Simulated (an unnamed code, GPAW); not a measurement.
## propane-1,3-diamine between two Pd chains: relaxation, then transmission at several levels

Aim: the conductance of propane-1,3-diamine between two Pd chains after relaxation, and whether geometry, basis or functional moves it most.

Program: GPAW 26.7.0 and the unnamed code. Level of theory: unnamed-code plane waves; relaxation of the junction with the lead ends held, in the first sound run; inputs show where later runs differ. Results are calculated unless marked as measured.

## (1) The starting structure

The cell holds 31 atoms: 16 Pd, 10 H, 2 N and 3 C. Its edges and angles: a = 9.980 Å, b = 9.000 Å, c = 45.945 Å, α = 90.0°, β = 90.0°, γ = 90.0°. Regions: left lead, 8 atoms (8 Pd); channel, 15 atoms (10 H, 2 N and 3 C); right lead, 8 atoms (8 Pd). Vacuum lies along a and b. The structure is stacked along c, and the current runs across the ab planes.

## (2) Relaxing the atoms

Transmission follows bond lengths closely, so the atoms between the held lead ends are relaxed first, from a slightly shaken start that lets symmetry break.

Contents of input.yaml:

```yaml
crystal:
  lattice:
    - [9.9799215325, 0.0, 0.0]
    - [0.0, 9.0, 0.0]
    - [0.0, 0.0, 45.9452029616]
  atoms:
    - { symbol: Pd, position: [0.5, 0.5, 0.0272063223] }
    - { symbol: Pd, position: [0.5, 0.5, 0.0816189669] }
    - { symbol: Pd, position: [0.5, 0.5, 0.1360316115] }
    - { symbol: Pd, position: [0.5, 0.5, 0.1904442561] }
    - { symbol: Pd, position: [0.5, 0.5, 0.2448569007] }
    - { symbol: Pd, position: [0.5, 0.5, 0.2992695453] }
    - { symbol: Pd, position: [0.4988117102, 0.5008797163, 0.3540786154] }
    - { symbol: Pd, position: [0.497077653, 0.5025588808, 0.4082613752] }
    - { symbol: H, position: [0.3368323744, 0.4104431318, 0.447046898] }
    - { symbol: H, position: [0.3316593979, 0.5963838564, 0.4470733225] }
    - { symbol: "N", position: [0.3941559043, 0.5022000374, 0.4466044506] }
    - { symbol: H, position: [0.5377643405, 0.4039547962, 0.4719501249] }
    - { symbol: H, position: [0.5422602774, 0.5960205462, 0.4720528913] }
    - { symbol: C, position: [0.4781817641, 0.5003218851, 0.4715924691] }
    - { symbol: H, position: [0.3248464441, 0.3974006612, 0.4991702311] }
    - { symbol: H, position: [0.3246109081, 0.6009657729, 0.5004119134] }
    - { symbol: C, position: [0.3891779563, 0.4976311136, 0.4994597374] }
    - { symbol: C, position: [0.4783952372, 0.5031215508, 0.5274012612] }
    - { symbol: H, position: [0.5450944673, 0.5990796765, 0.5286497449] }
    - { symbol: H, position: [0.5369799081, 0.3948671031, 0.5275380729] }
    - { symbol: "N", position: [0.3978728455, 0.4986311264, 0.5539639771] }
    - { symbol: H, position: [0.3309507295, 0.5862658439, 0.553243883] }
    - { symbol: H, position: [0.3370075481, 0.4118565646, 0.5532461195] }
    - { symbol: Pd, position: [0.5005444513, 0.4978414305, 0.5919182636] }
    - { symbol: Pd, position: [0.4966503853, 0.4998448188, 0.6458373983] }
    - { symbol: Pd, position: [0.5, 0.5, 0.7007304547] }
    - { symbol: Pd, position: [0.5, 0.5, 0.7551430993] }
    - { symbol: Pd, position: [0.5, 0.5, 0.8095557439] }
    - { symbol: Pd, position: [0.5, 0.5, 0.8639683885] }
    - { symbol: Pd, position: [0.5, 0.5, 0.9183810331] }
    - { symbol: Pd, position: [0.5, 0.5, 0.9727936777] }
kpoints:
  mp_grid: { grid: [1, 1, 2] }
hamiltonian:
  xc: pbe
scf:
  occupations: { method: fermi_dirac, width: 0.1 }
relax:
  f_tol: 0.03
  max_steps: 80
  constraints: [{ sites: [0, 1, 2, 3, 4, 5, 25, 26, 27, 28, 29, 30] }]
```

On the command line:

```sh
$ dft run input.yaml --threads 4 --pin off --max-ram 8192MiB --backend cpu --events-out ev --progress --plain --runs-dir out
```

Numbers of over 12 decimals in the logs are rounded to 6 here.

Output:

```text
Engine: dft, aarch64-unknown-linux-gnu
Pseudopotentials: kind: paw
Pseudopotential: Pd, paw, valence charge 18, recommended cutoff 420 eV (normal), Pd.paw
Pseudopotential: H, paw, valence charge 1, recommended cutoff 420 eV (normal), H.paw
Pseudopotential: N, paw, valence charge 5, recommended cutoff 420 eV (normal), N.paw
Pseudopotential: C, paw, valence charge 4, recommended cutoff 420 eV (normal), C.paw
Functional definition: PBE
  parameter kappa = 0.804
  parameter beta = 0.066725
  exchange = pbe_x(kappa = kappa, mu = beta*pi^2/3)
  correlation = pbe_c(beta = beta)
Crystal: 31 atoms, lattice volume = 4126.766 Å³
Basis set: ecut = 420 eV, 80679 PW (Γ), exchange–correlation on 144×128×640 points (8 copies of the dense FFT grid, shifted against one another)
Bands: 192, of which v1, the nominal top of the filled ones, is band 160 counted from 1 (159 counted from 0)
Symmetry: 1 space group operations
Space group: P1 (ITA 1), of the structure as read, at distance tolerance 1.6e-4 Å
k-points: 2
Non-local potential: Pd, projectors of the file, l = 0: 2, l = 1: 2, l = 2: 2, l = 3: 1
Non-local potential: H, projectors of the file, l = 0: 2, l = 1: 1
Non-local potential: N, projectors of the file, l = 0: 2, l = 1: 2, l = 2: 1
Non-local potential: C, projectors of the file, l = 0: 2, l = 1: 2, l = 2: 1
PAW form: soft (Blöchl's): semilocal exchange-correlation on the pseudo side does not see the compensation charge
PAW one-centre angular grid: Pd, 590 points (default); XC on 64 Gauss nodes
PAW one-centre angular grid: H, 110 points (default); XC on 64 Gauss nodes
PAW one-centre angular grid: N, 110 points (default); XC on 64 Gauss nodes
PAW one-centre angular grid: C, 110 points (default); XC on 64 Gauss nodes
Initial density: superposition of atomic densities (neutral atoms: chi_scale 0, normalization atom), corrected by the library's trained network
Initial wavefunctions: pseudopotential atomic-orbital guess
Functional: x = pbe(κ = 0.804, μ = 0.219515), c = pbe(β = 0.066725)
SCF iter   1: F=—  HF=-113208.870416 eV  |F-HF|=—  |Δ(HF+E_count)|=         —  Δρ=8.73e-3  dr2=3.25e1  ethr=1.77e-3  ⟨swp⟩=12.0  Hψ=2113  notcnv=0  defer=12
preconditioner: auto → LDOS  [metal: Δε(μ)=0.080 eV  Ē_g=4.804 eV  σ=0.100 eV  W_gap=0.20  n_scr=398 (ndim 8)  ℏωp=7.9 eV  f_vac=0.790  D(μ)=50.40/eV (n_scr^D=220)  β→1.0]
SCF iter   2: F=—  HF=-113208.046751 eV  |F-HF|=—  |Δ(HF+E_count)|=   8.24e-1  Δρ=4.38e-3  dr2=6.33e-1  ethr=1.77e-3  ⟨swp⟩=3.5  Hψ=479  notcnv=0  defer=26
SCF iter   3: F=—  HF=-113208.171091 eV  |F-HF|=—  |Δ(HF+E_count)|=   1.24e-1  Δρ=2.31e-3  dr2=2.24e-1  ethr=1.98e-4  ⟨swp⟩=3.0  Hψ=973  notcnv=0  defer=26
SCF iter   4: F=—  HF=-113208.146412 eV  |F-HF|=—  |Δ(HF+E_count)|=   2.47e-2  Δρ=6.88e-4  dr2=4.59e-2  ethr=7.01e-5  ⟨swp⟩=2.0  Hψ=540  notcnv=0  defer=26
SCF iter   5: F=—  HF=-113208.148622 eV  |F-HF|=—  |Δ(HF+E_count)|=   2.21e-3  Δρ=3.77e-4  dr2=9.54e-3  ethr=1.43e-5  ⟨swp⟩=2.0  Hψ=366  notcnv=0  defer=26
SCF iter   6: F=—  HF=-113208.149484 eV  |F-HF|=—  |Δ(HF+E_count)|=   8.62e-4  Δρ=1.74e-4  dr2=2.77e-3  ethr=2.98e-6  ⟨swp⟩=2.0  Hψ=412  notcnv=0  defer=26
SCF iter   7: F=—  HF=-113208.150045 eV  |F-HF|=—  |Δ(HF+E_count)|=   5.62e-4  Δρ=1.05e-4  dr2=8.70e-4  ethr=8.67e-7  ⟨swp⟩=1.0  Hψ=358  notcnv=0  defer=26
SCF iter   8: F=—  HF=-113208.150152 eV  |F-HF|=—  |Δ(HF+E_count)|=   1.06e-4  Δρ=5.01e-5  dr2=1.80e-4  ethr=2.72e-7  ⟨swp⟩=2.0  Hψ=528  notcnv=0  defer=26
SCF iter   9: F=—  HF=-113208.150205 eV  |F-HF|=—  |Δ(HF+E_count)|=   5.29e-5  Δρ=2.13e-5  dr2=3.04e-5  ethr=5.62e-8  ⟨swp⟩=3.0  Hψ=543  notcnv=0  defer=26
SCF iter  10: F=-113208.150236 eV  HF=-113208.150235 eV  |F-HF|=8.21e-7  |Δ(HF+E_count)|=   3.09e-5  Δρ=1.08e-5  dr2=8.67e-6  ethr=7.03e-9  ⟨swp⟩=4.0  Hψ=1166  notcnv=0
SCF 1 converged in 10 iterations: F = -113208.150236 eV  dr2 = 8.67e-6
  greatest PAW one-centre occupation: 1.000 electrons in one spin orbital (limit 2), on the Pd atom at site 7 (counted from 0), in its partial waves of l = 0
relax step   1: F+E_penalty+E_count = -113208.15023626 eV  Δ(F+E_penalty+E_count) = +0.000e0 eV  max|allowed force component| = 2.182e0 eV/Å  Δτ_max = 0.0000 Å  (10 SCF iters, dr2 threshold 2.25e-5 eV, accepted)
Initial density: handed on by an earlier stage of this run
Initial wavefunctions: those handed on with the density
iter 1 solved again at ethr=7.24e-4 eV; its pass at ethr=3.10e-3 eV (dr2=2.32e0 eV) is discarded
SCF iter   1: F=—  HF=-113208.747956 eV  |F-HF|=—  |Δ(HF+E_count)|=         —  Δρ=6.24e-3  dr2=2.29e0  ethr=7.24e-4  ⟨swp⟩=1.0  Hψ=1431  notcnv=0  defer=24
preconditioner: auto → LDOS  [metal: Δε(μ)=0.070 eV  Ē_g=4.863 eV  σ=0.100 eV  W_gap=0.17  n_scr=398 (ndim 8)  ℏωp=7.9 eV  f_vac=0.791  D(μ)=49.57/eV (n_scr^D=220)  β→1.0]
SCF iter   2: F=—  HF=-113208.683283 eV  |F-HF|=—  |Δ(HF+E_count)|=   6.47e-2  Δρ=2.27e-3  dr2=2.43e-1  ethr=7.14e-4  ⟨swp⟩=3.0  Hψ=590  notcnv=0  defer=24
SCF iter   3: F=—  HF=-113208.661756 eV  |F-HF|=—  |Δ(HF+E_count)|=   2.15e-2  Δρ=1.25e-3  dr2=1.03e-1  ethr=7.61e-5  ⟨swp⟩=3.0  Hψ=672  notcnv=0  defer=24
SCF iter   4: F=—  HF=-113208.649479 eV  |F-HF|=—  |Δ(HF+E_count)|=   1.23e-2  Δρ=4.69e-4  dr2=1.41e-2  ethr=3.22e-5  ⟨swp⟩=3.0  Hψ=730  notcnv=0  defer=25
SCF iter   5: F=—  HF=-113208.649673 eV  |F-HF|=—  |Δ(HF+E_count)|=   1.94e-4  Δρ=2.40e-4  dr2=5.73e-3  ethr=4.41e-6  ⟨swp⟩=2.0  Hψ=520  notcnv=0  defer=25
SCF iter   6: F=—  HF=-113208.650071 eV  |F-HF|=—  |Δ(HF+E_count)|=   3.97e-4  Δρ=1.40e-4  dr2=1.58e-3  ethr=1.79e-6  ⟨swp⟩=1.0  Hψ=356  notcnv=0  defer=25
SCF iter   7: F=—  HF=-113208.650096 eV  |F-HF|=—  |Δ(HF+E_count)|=   2.55e-5  Δρ=4.72e-5  dr2=1.77e-4  ethr=4.95e-7  ⟨swp⟩=2.0  Hψ=358  notcnv=0  defer=25
SCF iter   8: F=—  HF=-113208.650233 eV  |F-HF|=—  |Δ(HF+E_count)|=   1.37e-4  Δρ=2.64e-5  dr2=4.80e-5  ethr=5.53e-8  ⟨swp⟩=2.0  Hψ=549  notcnv=0  defer=25
SCF iter   9: F=-113208.650273 eV  HF=-113208.650277 eV  |F-HF|=3.82e-6  |Δ(HF+E_count)|=   4.39e-5  Δρ=1.37e-5  dr2=1.31e-5  ethr=1.50e-8  ⟨swp⟩=4.0  Hψ=919  notcnv=0
SCF 2 converged in 9 iterations: F = -113208.650273 eV  dr2 = 1.31e-5
relax step   2: F+E_penalty+E_count = -113208.65027329 eV  Δ(F+E_penalty+E_count) = -5.000e-1 eV  max|allowed force component| = 1.199e0 eV/Å  Δτ_max = 0.1355 Å  (9 SCF iters, dr2 threshold 1.00e-4 eV, accepted)
iter 1 solved again at ethr=2.41e-4 eV; its pass at ethr=3.10e-3 eV (dr2=7.70e-1 eV) is discarded
SCF iter   1: F=—  HF=-113208.935572 eV  |F-HF|=—  |Δ(HF+E_count)|=         —  Δρ=4.71e-3  dr2=6.39e-1  ethr=2.41e-4  ⟨swp⟩=2.0  Hψ=1540  notcnv=0  defer=10
[...]
relax step   4: F+E_penalty+E_count = -113208.85722598 eV  Δ(F+E_penalty+E_count) = -5.302e-2 eV  max|allowed force component| = 1.712e-1 eV/Å  Δτ_max = 0.2000 Å  (10 SCF iters, dr2 threshold 2.22e-6 eV, accepted)
[...]
relax step   5: F+E_penalty+E_count = -113208.90731862 eV  Δ(F+E_penalty+E_count) = -5.009e-2 eV  max|allowed force component| = 7.233e-2 eV/Å  Δτ_max = 0.1949 Å  (10 SCF iters, dr2 threshold 1.83e-6 eV, accepted)
[...]
relax step   6: F+E_penalty+E_count = -113208.94180610 eV  Δ(F+E_penalty+E_count) = -3.449e-2 eV  max|allowed force component| = 7.482e-2 eV/Å  Δτ_max = 0.1990 Å  (11 SCF iters, dr2 threshold 9.34e-7 eV, accepted)
[...]
relax step   7: F+E_penalty+E_count = -113208.95001443 eV  Δ(F+E_penalty+E_count) = -8.208e-3 eV  max|allowed force component| = 3.314e-1 eV/Å  Δτ_max = 0.2000 Å  (12 SCF iters, dr2 threshold 9.99e-7 eV, accepted)
[...]
relax step   8: F+E_penalty+E_count = -113208.96199650 eV  Δ(F+E_penalty+E_count) = -1.198e-2 eV  max|allowed force component| = 2.063e-2 eV/Å  Δτ_max = 0.0289 Å  (6 SCF iters, dr2 threshold 1.00e-4 eV, accepted)
iter 1 solved again at ethr=2.44e-8 eV; its pass at ethr=3.10e-3 eV (dr2=7.80e-5 eV) is discarded
SCF iter   1: F=—  HF=-113208.961837 eV  |F-HF|=—  |Δ(HF+E_count)|=         —  Δρ=3.01e-5  dr2=7.80e-5  ethr=2.44e-8  ⟨swp⟩=1.0  Hψ=1026  notcnv=0  defer=15
preconditioner: auto → LDOS  [metal: Δε(μ)=0.099 eV  Ē_g=4.814 eV  σ=0.100 eV  W_gap=0.23  n_scr=398 (ndim 8)  ℏωp=7.9 eV  f_vac=0.790  D(μ)=52.12/eV (n_scr^D=242)  β→1.0]
SCF iter   2: F=—  HF=-113208.962059 eV  |F-HF|=—  |Δ(HF+E_count)|=   2.22e-4  Δρ=1.99e-5  dr2=3.74e-5  ethr=2.44e-8  ⟨swp⟩=1.0  Hψ=358  notcnv=0  defer=15
SCF iter   3: F=—  HF=-113208.962066 eV  |F-HF|=—  |Δ(HF+E_count)|=   7.69e-6  Δρ=1.88e-5  dr2=1.87e-5  ethr=1.17e-8  ⟨swp⟩=3.0  Hψ=539  notcnv=0  defer=15
SCF iter   4: F=—  HF=-113208.962065 eV  |F-HF|=—  |Δ(HF+E_count)|=   1.83e-6  Δρ=3.18e-6  dr2=1.08e-6  ethr=5.85e-9  ⟨swp⟩=2.0  Hψ=559  notcnv=0  defer=15
SCF iter   5: F=—  HF=-113208.962065 eV  |F-HF|=—  |Δ(HF+E_count)|=   1.91e-7  Δρ=1.98e-6  dr2=2.98e-7  ethr=3.37e-10  ⟨swp⟩=2.0  Hψ=521  notcnv=0  defer=15
SCF iter   6: F=—  HF=-113208.962065 eV  |F-HF|=—  |Δ(HF+E_count)|=   5.92e-8  Δρ=1.28e-6  dr2=1.34e-7  ethr=3.13e-11  ⟨swp⟩=4.0  Hψ=1200  notcnv=0
SCF iter   7: F=-113208.962065 eV  HF=-113208.962065 eV  |F-HF|=1.62e-8  |Δ(HF+E_count)|=   9.23e-9  Δρ=5.97e-7  dr2=3.15e-8  ethr=3.13e-11  ⟨swp⟩=4.0  Hψ=938  notcnv=0
smearing: bands 159 to 160 share 1.916 electrons (they would hold 2.000 with every lower band full and every higher one empty; bands counted from 0; each is filled to between 0.4547 and 0.4986 of a full level; at each k-point the levels lie within 1.8e-2 eV, against a smearing width of 0.1000 eV). The entropy term TS of this state is 1.6595 eV
SCF 9 converged in 7 iterations: F = -113208.962065 eV  dr2 = 3.15e-8
relax step   9: F+E_penalty+E_count = -113208.96206475 eV  Δ(F+E_penalty+E_count) = -6.825e-5 eV  max|allowed force component| = 2.087e-2 eV/Å  Δτ_max = 0.0000 Å  (7 SCF iters, accepted)
SCF converged after 7 iterations
Free energy (F): -113208.962065 eV
Harris-Foulkes:  -113208.962065 eV  (|F-HF|=1.62e-8)
Internal energy: -113207.302569 eV  (E = F + TS)
E sigma→0 (E₀):  -113208.132317 eV
Entropy (-TS):   -1.659496 eV (-53.532 meV/atom)
Fermi energy:    -3.232740 eV
--- Per-component energies (eV) ---
  E_band       = -8895.326797
  E_kinetic    = 8909.307527
  E_local      = -109784.253318  (includes V_loc(G=0)·N_el)
  E_nonlocal   = 3705.735057
  E_hartree    = 48712.949135
  E_xc         = -3003.770640
  E_vxc        = -3761.800248  (∫ρ·V_xc dr)
  E_paw        = -60595.986036  (= ΣΔE_a)
  E_vpaw       = -5390.204253  (= ΣTr[D̂ρ^β])
  E_aug_tail   = -0.010078  (compensation charges beyond the density's cutoff)
  E_ewald      = -1151.274216
  E_smearing   = -1.659496  (= −TS)
  E_closure    = -0.000000  (closes the sum)
  Σ components = -113208.962065   (vs F -113208.962065, Δ=0.00e0)
--- Forces (eV/Å), atoms counted from 1 ---
  atom   1  Pd     0.00218743    -0.00000637    -0.00635850
  atom   2  Pd    -0.00127470    -0.00000174    -0.00395366
  atom   3  Pd    -0.00214277    -0.00000066     0.03564539
  atom   4  Pd    -0.01382348     0.00000895    -0.06082937
  atom   5  Pd    -0.05271546     0.00005969     0.08765032
  atom   6  Pd     0.07838795    -0.00006833    -0.03405626
  atom   7  Pd     0.00276645     0.00008184     0.00475787
  atom   8  Pd    -0.00401006    -0.00050357    -0.01091855
  atom   9  H     -0.00773620    -0.00748334    -0.00637439
  atom  10  H     -0.00719794     0.00684664    -0.00662304
  atom  11  N      0.00469147     0.00018844     0.01980424
  atom  12  H      0.00066750    -0.00781531    -0.00755751
  atom  13  H      0.00090863     0.00721891    -0.00795286
  atom  14  C     -0.00937932    -0.00005718     0.01987274
  atom  15  H      0.00336098     0.00198167    -0.00014398
  atom  16  H      0.00349248    -0.00158877    -0.00002517
  atom  17  C      0.01215882    -0.00026428     0.00062906
  atom  18  C     -0.00872561     0.00087144    -0.02087086
  atom  19  H      0.00044044     0.00739132     0.00713565
  atom  20  H      0.00015599    -0.00650167     0.00745462
  atom  21  N      0.00439821     0.00029984    -0.01825497
  atom  22  H     -0.00789493     0.00784865     0.00612346
  atom  23  H     -0.00776325    -0.00749178     0.00661558
  atom  24  Pd    -0.00558686     0.00055143     0.00914780
  atom  25  Pd     0.00385129    -0.00070088    -0.00370432
  atom  26  Pd     0.07896154    -0.00131844     0.03528883
  atom  27  Pd    -0.05275797     0.00034225    -0.08777276
  atom  28  Pd    -0.01408870     0.00007226     0.06042130
  atom  29  Pd    -0.00219588     0.00003294    -0.03546038
  atom  30  Pd    -0.00129321     0.00001941     0.00391885
  atom  31  Pd     0.00216938    -0.00001236     0.00638861
  max |Σ_I F_I| component: 1.22e-5 eV/Å
--- Relaxed structure (9 steps of the walk, 9 accepted, 0 SCFs on fresh bases) ---
  F+E_penalty+E_count = -113208.96206475 eV   max|allowed force component| = 2.087e-2 eV/Å
  atoms:
    - { symbol: Pd, position: [0.5, 0.5, 0.027206] }
    - { symbol: Pd, position: [0.5, 0.5, 0.081619] }
    - { symbol: Pd, position: [0.5, 0.5, 0.136032] }
    - { symbol: Pd, position: [0.5, 0.5, 0.190444] }
    - { symbol: Pd, position: [0.5, 0.5, 0.244857] }
    - { symbol: Pd, position: [0.5, 0.5, 0.299270] }
    - { symbol: Pd, position: [0.393262, 0.500129, 0.348106] }
    - { symbol: Pd, position: [0.481965, 0.500071, 0.399671] }
    - { symbol: H, position: [0.342264, 0.410093, 0.444382] }
    - { symbol: H, position: [0.343628, 0.591836, 0.444464] }
    - { symbol: N, position: [0.404572, 0.500392, 0.444609] }
    - { symbol: H, position: [0.550823, 0.400817, 0.471048] }
    - { symbol: H, position: [0.552197, 0.596720, 0.471150] }
    - { symbol: C, position: [0.485991, 0.499323, 0.471814] }
    - { symbol: H, position: [0.335204, 0.402034, 0.500022] }
    - { symbol: H, position: [0.336647, 0.598531, 0.500123] }
    - { symbol: C, position: [0.402051, 0.499685, 0.500063] }
    - { symbol: C, position: [0.486146, 0.498556, 0.528290] }
    - { symbol: H, position: [0.552539, 0.595786, 0.529017] }
    - { symbol: H, position: [0.550798, 0.399881, 0.528962] }
    - { symbol: N, position: [0.404859, 0.499258, 0.555513] }
    - { symbol: H, position: [0.343974, 0.590743, 0.555727] }
    - { symbol: H, position: [0.342498, 0.409003, 0.555701] }
    - { symbol: Pd, position: [0.482367, 0.498574, 0.600434] }
    - { symbol: Pd, position: [0.392956, 0.501177, 0.651933] }
    - { symbol: Pd, position: [0.5, 0.5, 0.700730] }
    - { symbol: Pd, position: [0.5, 0.5, 0.755143] }
    - { symbol: Pd, position: [0.5, 0.5, 0.809556] }
    - { symbol: Pd, position: [0.5, 0.5, 0.863968] }
    - { symbol: Pd, position: [0.5, 0.5, 0.918381] }
    - { symbol: Pd, position: [0.5, 0.5, 0.972794] }
```

Run time: 7.9 min. Hardware: 4 threads of Arm Neoverse N1, shared host; peak memory 6.6 GiB.

Step by step:

| step | energy less that of the first step (eV) | largest force component (eV/Å) |
| --- | --- | --- |
| 1 | 0.0000 | 2.1823 |
| 2 | -0.5000 | 1.1994 |
| 3 | -0.6540 | 0.1886 |
| 4 | -0.7070 | 0.1712 |
| 5 | -0.7571 | 0.0723 |
| 6 | -0.7916 | 0.0748 |
| 7 | -0.7998 | 0.3314 |
| 8 | -0.8118 | 0.0206 |
| 9 | -0.8118 | 0.0209 |

The atoms that moved most (Å):

| atom | dx | dy | dz | length |
| --- | --- | --- | --- | --- |
| Pd7 | -1.053 | -0.007 | -0.274 | 1.089 |
| Pd25 | -1.035 | 0.012 | 0.280 | 1.072 |
| Pd24 | -0.181 | 0.007 | 0.391 | 0.431 |
| Pd8 | -0.151 | -0.022 | -0.395 | 0.423 |
| H22 | 0.130 | 0.040 | 0.114 | 0.178 |
| H10 | 0.119 | -0.041 | -0.120 | 0.174 |
| H20 | 0.138 | 0.045 | 0.065 | 0.159 |
| H12 | 0.130 | -0.028 | -0.041 | 0.140 |

The relaxed structure:

```cif
data_structure
_symmetry_space_group_name_H-M 'P 1'
_symmetry_Int_Tables_number 1
_cell_length_a 9.9799
_cell_length_b 9.0000
_cell_length_c 45.9452
_cell_angle_alpha 90.000
_cell_angle_beta 90.000
_cell_angle_gamma 90.000
_cell_volume 4126.77
loop_
_atom_site_label
_atom_site_type_symbol
_atom_site_fract_x
_atom_site_fract_y
_atom_site_fract_z
_atom_site_occupancy
Pd1 Pd 0.50000 0.50000 0.02721 1
Pd2 Pd 0.50000 0.50000 0.08162 1
Pd3 Pd 0.50000 0.50000 0.13603 1
Pd4 Pd 0.50000 0.50000 0.19044 1
Pd5 Pd 0.50000 0.50000 0.24486 1
Pd6 Pd 0.50000 0.50000 0.29927 1
Pd7 Pd 0.39326 0.50013 0.34811 1
Pd8 Pd 0.48197 0.50007 0.39967 1
H9 H 0.34226 0.41009 0.44438 1
H10 H 0.34363 0.59184 0.44446 1
N11 N 0.40457 0.50039 0.44461 1
H12 H 0.55082 0.40082 0.47105 1
H13 H 0.55220 0.59672 0.47115 1
C14 C 0.48599 0.49932 0.47181 1
H15 H 0.33520 0.40203 0.50002 1
H16 H 0.33665 0.59853 0.50012 1
C17 C 0.40205 0.49969 0.50006 1
C18 C 0.48615 0.49856 0.52829 1
H19 H 0.55254 0.59579 0.52902 1
H20 H 0.55080 0.39988 0.52896 1
N21 N 0.40486 0.49926 0.55551 1
H22 H 0.34397 0.59074 0.55573 1
H23 H 0.34250 0.40900 0.55570 1
Pd24 Pd 0.48237 0.49857 0.60043 1
Pd25 Pd 0.39296 0.50118 0.65193 1
Pd26 Pd 0.50000 0.50000 0.70073 1
Pd27 Pd 0.50000 0.50000 0.75514 1
Pd28 Pd 0.50000 0.50000 0.80956 1
Pd29 Pd 0.50000 0.50000 0.86397 1
Pd30 Pd 0.50000 0.50000 0.91838 1
Pd31 Pd 0.50000 0.50000 0.97279 1
```

This step gave:

- free energy: -113208.9621 eV
- smearing term TS: 1.659 eV
- symmetry operations: 1

The relaxation lowered the energy of the cell by 0.812 eV.

[end of part 1 of 4]

[Logs are printed without paths, hosts, clocks, repeated set-up lines and the standing remarks that a program may print on its own settings, such as how far it seeks lower states.]

[Hosts, paths, dates, database ids (printed as entryN), source tags and the programs' standing remarks are cut or masked in the printed files.]
